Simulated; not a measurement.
**λ, α²F and ρ(T) of Mo2W in the C11b ordering**

Wanted: the electron–phonon coupling λ, α²F(ω) and the phonon-limited resistivity of Mo2W in the C11b ordering, on meshes from cheap to dear.

Calculated with an electronic-structure code; DFT PBEsol, scalar-relativistic, plane waves, PAW.

The structure was built from a prototype and need not be the compound's stable phase.

### Step 1. Set-up

It takes space group I4/mmm (No. 139, tetragonal). The conventional cell has a = 3.153 Å, b = 3.153 Å, c = 9.460 Å, α = 90.00°, β = 90.00°, γ = 90.00°. Nearest to W lie 8 Mo at 2.73 Å. Nearest to Mo lie 4 W at 2.73 Å and 4 Mo at 2.73 Å. Farther neighbours are not listed.

### Step 2. Relaxation

Lattice constant and positions set the bands and the force constants, so the cell is relaxed first.

Contents of input.yaml:

```yaml
crystal:
  lattice:
    - [3.15334, 0.0, 0.0]
    - [0.0, 3.15334, 0.0]
    - [1.57667, 1.57667, 4.73001]
  atoms:
    - { symbol: W, position: [0.0, 0.0, 0.0] }
    - { symbol: Mo, position: [0.66666667, 0.66666667, 0.66666667] }
    - { symbol: Mo, position: [0.33333333, 0.33333333, 0.33333333] }
kpoints:
  mp_grid: { grid: [10, 10, 10] }
hamiltonian:
  xc: pbesol
scf:
  occupations: { method: gaussian, width: 0.1 }
output:
  forces: true
  stress: true
  eigenvalues: true
  write_density: true
  write_potential: true
  elf: true
  volumetric_format: npy
relax:
  adjacent_minimum: "off"
  f_tol: 0.005
  max_steps: 80
  cell: { stress_tol: 0.05 }
```

Launch:

```bash
dft run input.yaml --threads 4 --pin off --max-ram 8192MiB --backend cpu --events-out ev --progress --plain --runs-dir out
```

Numbers of over 12 decimals in the logs are rounded to 6 here.

What it wrote:

```text
Engine: dft, aarch64-unknown-linux-gnu
Pseudopotentials: kind: paw
Pseudopotential: W, paw, valence charge 14, recommended cutoff 420 eV (normal), W.paw
Pseudopotential: Mo, paw, valence charge 14, recommended cutoff 420 eV (normal), Mo.paw
Functional definition: PBEsol
  exchange = pbesol_x
  correlation = pbesol_c
Crystal: 3 atoms, lattice volume = 47.033 Å³
Basis set: ecut = 420 eV, 915 PW (Γ), exchange–correlation on 48×48×72 points (8 copies of the dense FFT grid, shifted against one another)
Bands: 26, of which v1, the nominal top of the filled ones, is band 21 counted from 1 (20 counted from 0)
Symmetry: 16 space group operations
Space group: I4/mmm (ITA 139), of the structure as read, at distance tolerance 3.6e-5 Å
k-points: 102 of 1000
Non-local potential: W, projectors of the file, l = 0: 3, l = 1: 2, l = 2: 2, l = 3: 1
Non-local potential: Mo, projectors of the file, l = 0: 3, l = 1: 2, l = 2: 2, l = 3: 1
PAW form: soft (Blöchl's): semilocal exchange-correlation on the pseudo side does not see the compensation charge
PAW frozen core: W, regenerated for the run's functional, and the local potential with it (the file was generated under x = pbe(κ = 0.804, μ = 0.219515), c = pbe(β = 0.066725))
PAW frozen core: Mo, regenerated for the run's functional, and the local potential with it (the file was generated under x = pbe(κ = 0.804, μ = 0.219515), c = pbe(β = 0.066725))
PAW one-centre angular grid: W, 590 points (default); XC on 64 Gauss nodes
PAW one-centre angular grid: Mo, 590 points (default); XC on 64 Gauss nodes
Initial density: superposition of atomic densities (neutral atoms: chi_scale 0, normalization atom), corrected by the library's trained network
Initial wavefunctions: pseudopotential atomic-orbital guess
Functional: x = pbesol(κ = 0.804, μ = 0.123457), c = pbesol(β = 0.046)
SCF iter   1: F=—  HF=-20051.516144 eV  |F-HF|=—  |Δ(HF+E_count)|=         —  Δρ=5.29e-3  dr2=1.31e-2  ethr=1.77e-3  ⟨swp⟩=5.0  Hψ=11008  notcnv=0
preconditioner: auto → Kerker (q_TF=auto, 2.677 Å⁻¹)  [metal: Δε(μ)=0.004 eV  Ē_g=4.736 eV  σ=0.100 eV  W_gap=0.02  n_scr=12 (ndim 8)  ℏωp=23.0 eV  f_vac=0.000  D(μ)=1.79/eV (n_scr^D=10)]
SCF iter   2: F=—  HF=-20051.514159 eV  |F-HF|=—  |Δ(HF+E_count)|=   1.99e-3  Δρ=2.68e-3  dr2=2.89e-3  ethr=3.13e-5  ⟨swp⟩=1.1  Hψ=3480  notcnv=0
SCF iter   3: F=—  HF=-20051.513569 eV  |F-HF|=—  |Δ(HF+E_count)|=   5.90e-4  Δρ=3.63e-4  dr2=4.00e-5  ethr=6.89e-6  ⟨swp⟩=2.0  Hψ=3383  notcnv=0
SCF iter   4: F=—  HF=-20051.513557 eV  |F-HF|=—  |Δ(HF+E_count)|=   1.12e-5  Δρ=5.62e-5  dr2=1.18e-6  ethr=9.52e-8  ⟨swp⟩=2.0  Hψ=3431  notcnv=0
iter 5 did not close the SCF: its close was put off for the readings that it lacked (scf_convergence_deferred on its scf_iter line)
SCF iter   5: F=-20051.513557 eV  HF=-20051.513557 eV  |F-HF|=6.29e-9  |Δ(HF+E_count)|=   1.94e-7  Δρ=8.44e-6  dr2=2.55e-8  ethr=2.80e-9  ⟨swp⟩=2.0  Hψ=3479  notcnv=0
SCF iter   6: F=-20051.513557 eV  HF=-20051.513557 eV  |F-HF|=1.27e-10  |Δ(HF+E_count)|=   5.77e-9  Δρ=1.08e-6  dr2=3.87e-10  ethr=6.08e-11  ⟨swp⟩=7.3  Hψ=15424  notcnv=0
SCF 1 converged in 6 iterations: F = -20051.513557 eV  dr2 = 3.87e-10
  greatest PAW one-centre occupation: 1.000 electrons in one spin orbital (limit 2), on the W atom at site 0 (counted from 0), in its partial waves of l = 0
relax step   1: F+E_penalty+E_count = -20051.51355722 eV  Δ(F+E_penalty+E_count) = +0.000e0 eV  max|allowed force component| = 9.628e-3 eV/Å  Δτ_max = 0.0000 Å  P = -4.320 GPa  Ω = 47.033 Å³  (6 SCF iters, dr2 threshold 1.00e-7 eV, accepted)
Crystal: 3 atoms, lattice volume = 44.604 Å³
Basis set: ecut = 420 eV, 891 PW (Γ), exchange–correlation on 48×48×72 points (8 copies of the dense FFT grid, shifted against one another)
Initial density: handed on by an earlier stage of this run
Initial wavefunctions: those handed on with the density
iter 1 solved again at ethr=3.54e-5 eV; its pass at ethr=3.10e-3 eV (dr2=1.49e-2 eV) is discarded
SCF iter   1: F=—  HF=-20051.463309 eV  |F-HF|=—  |Δ(HF+E_count)|=         —  Δρ=4.13e-3  dr2=1.49e-2  ethr=3.54e-5  ⟨swp⟩=1.0  Hψ=15656  notcnv=0
preconditioner: auto → Kerker (q_TF=auto, 2.701 Å⁻¹)  [metal: Δε(μ)=0.009 eV  Ē_g=5.005 eV  σ=0.100 eV  W_gap=0.05  n_scr=10 (ndim 8)  ℏωp=23.6 eV  f_vac=0.000  D(μ)=1.78/eV (n_scr^D=10)]
SCF iter   2: F=—  HF=-20051.462510 eV  |F-HF|=—  |Δ(HF+E_count)|=   7.99e-4  Δρ=2.23e-3  dr2=4.03e-3  ethr=3.54e-5  ⟨swp⟩=1.0  Hψ=2662  notcnv=0
SCF iter   3: F=—  HF=-20051.462204 eV  |F-HF|=—  |Δ(HF+E_count)|=   3.05e-4  Δρ=2.34e-4  dr2=3.55e-5  ethr=9.60e-6  ⟨swp⟩=2.0  Hψ=3093  notcnv=0
SCF iter   4: F=—  HF=-20051.462201 eV  |F-HF|=—  |Δ(HF+E_count)|=   2.99e-6  Δρ=4.03e-5  dr2=7.70e-7  ethr=8.45e-8  ⟨swp⟩=2.1  Hψ=3736  notcnv=0
iter 5 did not close the SCF: its close was put off for the readings that it lacked (scf_convergence_deferred on its scf_iter line)
SCF iter   5: F=-20051.462201 eV  HF=-20051.462201 eV  |F-HF|=2.12e-8  |Δ(HF+E_count)|=   1.21e-7  Δρ=5.82e-6  dr2=3.03e-8  ethr=1.83e-9  ⟨swp⟩=2.0  Hψ=3647  notcnv=0
SCF iter   6: F=-20051.462201 eV  HF=-20051.462201 eV  |F-HF|=4.55e-10  |Δ(HF+E_count)|=   5.48e-9  Δρ=1.54e-6  dr2=9.45e-10  ethr=7.21e-11  ⟨swp⟩=6.1  Hψ=15620  notcnv=0
SCF 2 converged in 6 iterations: F = -20051.462201 eV  dr2 = 9.45e-10
relax step   2: F+E_penalty+E_count = -20051.46220132 eV  Δ(F+E_penalty+E_count) = +5.136e-2 eV  max|allowed force component| = 5.720e-2 eV/Å  Δτ_max = 0.0010 Å  P = +11.850 GPa  Ω = 44.604 Å³  energy of the carried Pulay correction = +5.985e-4 eV  (6 SCF iters, dr2 threshold 3.00e-7 eV, rejected (line search))
Crystal: 3 atoms, lattice volume = 46.357 Å³
iter 1 solved again at ethr=2.28e-5 eV; its pass at ethr=3.10e-3 eV (dr2=9.58e-3 eV) is discarded
SCF iter   1: F=—  HF=-20051.524177 eV  |F-HF|=—  |Δ(HF+E_count)|=         —  Δρ=3.14e-3  dr2=9.58e-3  ethr=2.28e-5  ⟨swp⟩=1.0  Hψ=13871  notcnv=0
preconditioner: auto → Kerker (q_TF=auto, 2.684 Å⁻¹)  [metal: Δε(μ)=0.036 eV  Ē_g=4.796 eV  σ=0.100 eV  W_gap=0.20  n_scr=12 (ndim 8)  ℏωp=23.1 eV  f_vac=0.000  D(μ)=1.86/eV (n_scr^D=12)]
SCF iter   2: F=—  HF=-20051.523645 eV  |F-HF|=—  |Δ(HF+E_count)|=   5.32e-4  Δρ=1.68e-3  dr2=2.57e-3  ethr=2.28e-5  ⟨swp⟩=1.1  Hψ=2663  notcnv=0
SCF iter   3: F=—  HF=-20051.523453 eV  |F-HF|=—  |Δ(HF+E_count)|=   1.92e-4  Δρ=1.78e-4  dr2=1.79e-5  ethr=6.11e-6  ⟨swp⟩=2.0  Hψ=3103  notcnv=0
SCF iter   4: F=—  HF=-20051.523452 eV  |F-HF|=—  |Δ(HF+E_count)|=   6.53e-7  Δρ=3.22e-5  dr2=5.17e-7  ethr=4.27e-8  ⟨swp⟩=3.0  Hψ=4946  notcnv=0
SCF iter   5: F=—  HF=-20051.523452 eV  |F-HF|=—  |Δ(HF+E_count)|=   4.64e-8  Δρ=7.06e-6  dr2=2.72e-8  ethr=1.23e-9  ⟨swp⟩=2.8  Hψ=4674  notcnv=0
SCF iter   6: F=—  HF=-20051.523452 eV  |F-HF|=—  |Δ(HF+E_count)|=   7.77e-9  Δρ=2.02e-6  dr2=2.29e-9  ethr=6.47e-11  ⟨swp⟩=2.1  Hψ=3909  notcnv=0
SCF iter   7: F=—  HF=-20051.523452 eV  |F-HF|=—  |Δ(HF+E_count)|=  5.53e-10  Δρ=3.10e-7  dr2=3.80e-11  ethr=5.44e-12  ⟨swp⟩=2.0  Hψ=3578  notcnv=0
SCF iter   8: F=-20051.523452 eV  HF=-20051.523452 eV  |F-HF|=0.00e0  |Δ(HF+E_count)|=  7.28e-12  Δρ=4.52e-8  dr2=5.37e-13  ethr=1.00e-12  ⟨swp⟩=5.8  Hψ=10966  notcnv=0
SCF 3 converged in 8 iterations: F = -20051.523452 eV  dr2 = 5.37e-13
relax step   3: F+E_penalty+E_count = -20051.52345189 eV  Δ(F+E_penalty+E_count) = -9.895e-3 eV  max|allowed force component| = 1.219e-3 eV/Å  Δτ_max = 0.0000 Å  P = -0.243 GPa  Ω = 46.357 Å³  energy of the carried Pulay correction = +1.634e-4 eV  (8 SCF iters, accepted)
[...]
relax step   4: F+E_penalty+E_count = -20051.52347407 eV  Δ(F+E_penalty+E_count) = -2.219e-5 eV  max|allowed force component| = 1.520e-3 eV/Å  Δτ_max = 0.0000 Å  P = +0.004 GPa  Ω = 46.318 Å³  energy of the carried Pulay correction = +1.729e-4 eV  (6 SCF iters, dr2 threshold 3.00e-7 eV, accepted)
[...]
relax step   5: F+E_penalty+E_count = -20051.52350205 eV  Δ(F+E_penalty+E_count) = -2.798e-5 eV  max|allowed force component| = 8.798e-4 eV/Å  Δτ_max = 0.0000 Å  P = +0.018 GPa  Ω = 46.316 Å³  energy of the carried Pulay correction = +1.735e-4 eV  (6 SCF iters, dr2 threshold 1.06e-7 eV, accepted)
Initial wavefunctions: pseudopotential atomic-orbital guess (no wavefunctions were taken with the density)
iter 1 solved again at ethr=6.45e-9 eV; its pass at ethr=3.10e-3 eV (dr2=2.71e-6 eV) is discarded
SCF iter   1: F=—  HF=-20051.523321 eV  |F-HF|=—  |Δ(HF+E_count)|=         —  Δρ=3.19e-5  dr2=6.51e-8  ethr=6.45e-9  ⟨swp⟩=3.7  Hψ=19009  notcnv=0
SCF iter   2: F=—  HF=-20051.523321 eV  |F-HF|=—  |Δ(HF+E_count)|=   1.10e-7  Δρ=1.69e-5  dr2=1.80e-8  ethr=1.55e-10  ⟨swp⟩=1.4  Hψ=2851  notcnv=0
SCF iter   3: F=—  HF=-20051.523321 eV  |F-HF|=—  |Δ(HF+E_count)|=   3.12e-9  Δρ=6.72e-7  dr2=6.14e-11  ethr=4.28e-11  ⟨swp⟩=2.8  Hψ=4488  notcnv=0
iter 4 did not close the SCF: its close was put off for the readings that it lacked (scf_convergence_deferred on its scf_iter line)
SCF iter   4: F=-20051.523321 eV  HF=-20051.523321 eV  |F-HF|=3.64e-12  |Δ(HF+E_count)|=  7.28e-12  Δρ=1.05e-7  dr2=4.21e-12  ethr=1.00e-12  ⟨swp⟩=1.0  Hψ=2654  notcnv=0
iter 5 did not close the SCF: its close was put off for the readings that it lacked (scf_convergence_deferred on its scf_iter line)
SCF iter   5: F=-20051.523321 eV  HF=-20051.523321 eV  |F-HF|=3.64e-12  |Δ(HF+E_count)|=  7.28e-12  Δρ=2.96e-8  dr2=3.58e-13  ethr=1.00e-12  ⟨swp⟩=1.0  Hψ=2652  notcnv=0
iter 6 did not close the SCF: its close was put off for the readings that it lacked (scf_convergence_deferred on its scf_iter line)
SCF iter   6: F=-20051.523321 eV  HF=-20051.523321 eV  |F-HF|=3.64e-12  |Δ(HF+E_count)|=  7.28e-12  Δρ=6.02e-9  dr2=1.52e-14  ethr=1.00e-12  ⟨swp⟩=1.0  Hψ=2652  notcnv=0
iter 7 did not close the SCF: its close was put off for the readings that it lacked (scf_convergence_deferred on its scf_iter line)
SCF iter   7: F=-20051.523321 eV  HF=-20051.523321 eV  |F-HF|=0.00e0  |Δ(HF+E_count)|=    0.00e0  Δρ=7.59e-10  dr2=2.89e-16  ethr=1.00e-12  ⟨swp⟩=1.0  Hψ=2652  notcnv=0
SCF iter   8: F=-20051.523321 eV  HF=-20051.523321 eV  |F-HF|=3.64e-12  |Δ(HF+E_count)|=  7.28e-12  Δρ=1.71e-10  dr2=8.32e-18  ethr=1.00e-12  ⟨swp⟩=2.2  Hψ=6629  notcnv=0
SCF 6 converged in 8 iterations: F = -20051.523321 eV  dr2 = 8.32e-18
relax step   6: F+E_penalty+E_count = -20051.52332083 eV  Δ(F+E_penalty+E_count) = +1.812e-4 eV  max|allowed force component| = 8.906e-4 eV/Å  Δτ_max = 0.0000 Å  P = +0.019 GPa  Ω = 46.316 Å³  stress off target by 2.38e-2 GPa  SCF on the basis re-selected at this cell (its energy is not comparable with the rows above)  (8 SCF iters)
basis re-selected at this cell: Δ(F+E_penalty+E_count) = +1.812e-4 eV, ΔP = +0.001 GPa vs the last step (what re-selecting the basis moved, of the pressure what is left beyond the Pulay correction that the steps carried, after the strain that the cell walked since its last selection, with what the two solves' SCF thresholds leave and, on support functions, any second-order correction that the steps lacked; it is no m [...]
SCF converged after 8 iterations
Free energy (F): -20051.523321 eV
Harris-Foulkes:  -20051.523321 eV  (|F-HF|=3.64e-12)
Internal energy: -20051.514013 eV  (E = F + TS)
E sigma→0 (E₀):  -20051.518667 eV
Entropy (-TS):   -0.009308 eV (-3.103 meV/atom)
Fermi energy:    21.913906 eV
--- Per-component energies (eV) ---
  E_band       = -178.641081
  E_kinetic    = 1333.774545
  E_local      = -2134.838093  (includes V_loc(G=0)·N_el)
  E_nonlocal   = 292.250639
  E_hartree    = 722.097618
  E_xc         = -630.827607
  E_vxc        = -696.654798  (∫ρ·V_xc dr)
  E_paw        = -14723.695988  (= ΣΔE_a)
  E_vpaw       = -417.368616  (= ΣTr[D̂ρ^β])
  E_aug_tail   = 0.000007  (compensation charges beyond the density's cutoff)
  E_ewald      = -4910.915524
  E_core_change = 0.640391  (= ΣΔE_core)
  E_smearing   = -0.009308  (= −TS)
  E_closure    = -0.000000  (closes the sum)
  Σ components = -20051.523321   (vs F -20051.523321, Δ=0.00e0)
--- Forces (eV/Å), atoms counted from 1 ---
  atom   1  W      0.00000000     0.00000000     0.00000000
  atom   2  Mo     0.00000000     0.00000000    -0.00089058
  atom   3  Mo     0.00000000     0.00000000     0.00089058
  max |Σ_I F_I| component: 0.00e0 eV/Å
--- Stress (GPa, compression-positive) ---
        0.023800       0.000000       0.000000
        0.000000       0.023800       0.000000
        0.000000       0.000000       0.008790
  P = ⅓ Tr σ = 0.0188 GPa (0.188 kbar)
--- Band table (eV; the first three rows and the last of 102) ---
  k-point 0: bands = [... 17 lower, 20.5302, 20.5375, 20.5375, 22.5112, 22.5112, 22.9012, 22.9012, 23.7401, ... 1 higher]
  k-point 1: bands = [... 17 lower, 20.5284, 20.5284, 20.5764, 22.0270, 22.0270, 23.4995, 23.4995, 23.6147, ... 1 higher]
  k-point 2: bands = [... 17 lower, 20.5086, 20.5086, 20.7141, 21.5100, 21.5100, 23.1961, 23.2239, 23.9294, ... 1 higher]
  k-point 101: bands = [... 17 lower, 19.0860, 19.3161, 21.7225, 22.4230, 23.8348, 23.9579, 24.2711, 24.3365, ... 1 higher]
--- Relaxed structure (5 steps of the walk, 4 accepted, 1 SCFs on fresh bases) ---
  F+E_penalty+E_count = -20051.52332083 eV   max|allowed force component| = 8.906e-4 eV/Å   (the final SCF, on the basis selected at the relaxed cell)
  cell:  # Å, volume = 46.3160 Å³
    - [3.137961, 0, 0.0]
    - [0, 3.137961, 0.0]
    - [1.568980, 1.568980, 4.703660]
  atoms:
    - { symbol: W, position: [0, 0, 0.0] }
    - { symbol: Mo, position: [0.666669, 0.666669, 0.666661] }
    - { symbol: Mo, position: [0.333331, 0.333331, 0.333339] }
```

The job ended after 10 s (4 threads of Arm Neoverse V1, shared host; peak memory 0.44 GiB; 39 s of CPU time).

The steps of the relaxation:

```
step  energy less that of the first step (eV)  largest force component (eV/Å)  pressure (GPa)  volume (Å³)
   1                                   0.0000                          0.0096           -4.32        47.03
   2                                   0.0514                          0.0572           11.85        44.60
   3                                  -0.0099                          0.0012           -0.24        46.36
   4                                  -0.0099                          0.0015            0.00        46.32
   5                                  -0.0099                          0.0009            0.02        46.32
  6*                                  -0.0098                          0.0009            0.02        46.32
```

Relaxation steps marked * repeat the geometry before them on a plane-wave basis chosen anew for their cell, so energy and pressure can jump there. Relaxation step 2 was tried and not accepted.

The run keeps the 16 symmetry operations that it works with, so distortions that break them were not tested.

```
conventional cell, symmetrised  before  after  change
                         a (Å)   3.153  3.138  -0.5 %
                         b (Å)   3.153  3.138  -0.5 %
                         c (Å)   9.460  9.407  -0.6 %
              volume (Å³/atom)   15.68  15.44  -1.5 %
```

The relaxed structure:

```xyz
3
Lattice="3.1380 0.0000 0.0000 0.0000 3.1380 0.0000 1.5690 1.5690 4.7037" Properties=species:S:1:pos:R:3 pbc="T T T"
W     0.0000    0.0000    0.0000
Mo    3.1380    3.1380    3.1357
Mo    1.5690    1.5690    1.5679
```

This step gave:

| Item | Value |
| --- | --- |
| pressure | 0.01880 GPa |
| volume per atom | 15.44 Å³ |
| metallic on mesh | yes |
| gap on the k-mesh | 0 eV |

Electrostatic potential energy in the ac plane of the conventional cell at fractional y = 0.000, with atoms of W and Mo within 0.2 Å of it. With pseudopotentials it is smooth inside the atoms' cores, unlike the true potential.

Ten even steps from '0' (-56 eV) to '9' (23 eV), each cell a mean:
```
01257999986421
44678999998754
88899999999988
99999999999999
99999999999999
67899999999877
12468999997531
00147999986300
00257999987410
34679999998754
88999999999988
99999999999999
99999999999999
67889999999877
12468999998532
00147999986300
00257999987410
34578999998754
88999999999988
99999999999999
99999999999999
67789999999876
22468999997532
00247999986310
```
Columns run along a (3.1 Å; values clipped at the 3rd and 97th percentile), rows up along c (9.4 Å), edges of the conventional cell, whose origin can differ from the input's. Atoms in or near the plane, at fractional coordinates: W at (0.00, 0.00), Mo at (0.00, 0.33), Mo at (0.00, 0.67).

Valence density in the ac plane of the conventional cell at fractional y = 0.000, with atoms of W and Mo within 0.2 Å of it. It is the smooth field of the valence electrons, not physical close to the nuclei.

Ten even steps from '_' (0.3 e/Å³) to '@' (6.5 e/Å³), each cell a mean:
```
####++::____________..--**##
==--::________________..::--
____________________________
____________________________
____________________________
....______________________..
##**--..______________::==**
@@@@##--____________..==%%@@
@@@@**::____________..--##@@
==--::________________..::--
____________________________
____________________________
____________________________
....______________________..
****--..______________::==**
@@@@##--____________..==%%@@
@@%%**::____________..--##@@
==--::________________..::--
____________________________
____________________________
____________________________
....______________________..
**++--..______________::==**
**##**--____________..==####
```
Columns run along a (3.1 Å), rows up along c (9.4 Å), edges of the conventional cell, whose origin can differ from the input's. Atoms in or near the plane, at fractional coordinates: W at (0.00, 0.00), Mo at (0.00, 0.33), Mo at (0.00, 0.67).

ELF in the ac plane of the conventional cell at fractional y = 0.000, with atoms of W and Mo within 0.2 Å of it. It is the smooth field of the valence electrons, not physical close to the nuclei.

Ten even steps from '0' (0.17) to '9' (0.70), each cell a mean:
```
47961034202796
77521355422367
00124555543210
23455433345543
11234443444321
22212345432122
99841134312599
58971013103897
79961023203798
77521345421367
00123455543210
23455544455532
11245544454321
22212455532122
99841134312589
57972023103897
79961023103798
77521245321467
00123444443210
23455433345432
12345444455421
22223455542122
88741245312588
03871023103872
```
Columns run along a (3.1 Å), rows up along c (9.4 Å), edges of the conventional cell, whose origin can differ from the input's. Atoms in or near the plane, at fractional coordinates: W at (0.00, 0.00), Mo at (0.00, 0.33), Mo at (0.00, 0.67).

The largest force is now 8.9e-4 eV/Å and the largest stress component 0.024 GPa.

### Step 3. Relaxing tightly for phonons

Phonons are second derivatives about the minimum, so the remaining forces must be small: the thresholds are tightened.

Contents of input.yaml:

```yaml
crystal:
  lattice:
    - [3.1379608747, 0.0, 0.0]
    - [0.0, 3.1379608747, 0.0]
    - [1.5689804374, 1.5689804374, 4.7036602566]
  atoms:
    - { symbol: W, position: [0.0, 0.0, 0.0] }
    - { symbol: Mo, position: [0.6666693989, 0.6666693989, 0.6666612023] }
    - { symbol: Mo, position: [0.3333306011, 0.3333306011, 0.3333387977] }
kpoints:
  mp_grid: { grid: [10, 10, 10] }
hamiltonian:
  xc: pbesol
scf:
  occupations: { method: methfessel_paxton, width: 0.2 }
output:
  forces: true
  stress: true
  eigenvalues: true
relax:
  adjacent_minimum: "off"
  f_tol: 0.001
  max_steps: 60
  cell: { stress_tol: 0.01 }
```

What it wrote:

```text
[the first part of the log is left out]
  E_paw        = -14723.696874  (= ΣΔE_a)
  E_vpaw       = -417.370199  (= ΣTr[D̂ρ^β])
  E_aug_tail   = 0.000007  (compensation charges beyond the density's cutoff)
  E_ewald      = -4910.981290
  E_core_change = 0.640391  (= ΣΔE_core)
  E_smearing   = -0.000223  (= −TS)
  E_closure    = -0.000000  (closes the sum)
  Σ components = -20051.519143   (vs F -20051.519143, Δ=0.00e0)
--- Forces (eV/Å), atoms counted from 1 ---
  atom   1  W     -0.00000000    -0.00000000     0.00000000
[...]
0.000000       0.000000      -0.000350
  P = ⅓ Tr σ = -0.0007 GPa (-0.007 kbar)
--- Band table (eV; the first three rows and the last of 102) ---
[...]
--- Relaxed structure (3 steps of the walk, 2 accepted, 1 SCFs on fresh bases) ---
[...]
cell:  # Å, volume = 46.3141 Å³
    - [3.137828, 0, -1.6677539313767677e-11]
    - [0, 3.137828, -1.6677539311329892e-11]
    - [1.568914, 1.568914, 4.703870]
  atoms:
    - { symbol: W, position: [0, 0, 0] }
    - { symbol: Mo, position: [0.666683, 0.666683, 0.666634] }
    - { symbol: Mo, position: [0.333317, 0.333317, 0.333366] }
```

Wall time 6.1 s (4 threads); peak memory 0.43 GiB; 22 s of CPU time.

Little changed from the start: no atom moved by 0.005 Å and no cell edge by 0.1 %.

Numbers from this step:

| Quantity | Value |
| --- | --- |
| pressure | -6.75e-4 GPa |

The largest force is now 1.3e-4 eV/Å and the largest stress component 8.4e-4 GPa, small enough for phonons.

(Continued in part 2 of 4.)

[Logs are printed without paths, hosts, clocks, repeated set-up lines and the standing remarks that a program may print on its own settings, such as how far it seeks lower states.]

[Hosts, paths, dates, database ids (printed as entryN), source tags and the programs' standing remarks are cut or masked in the printed files.]
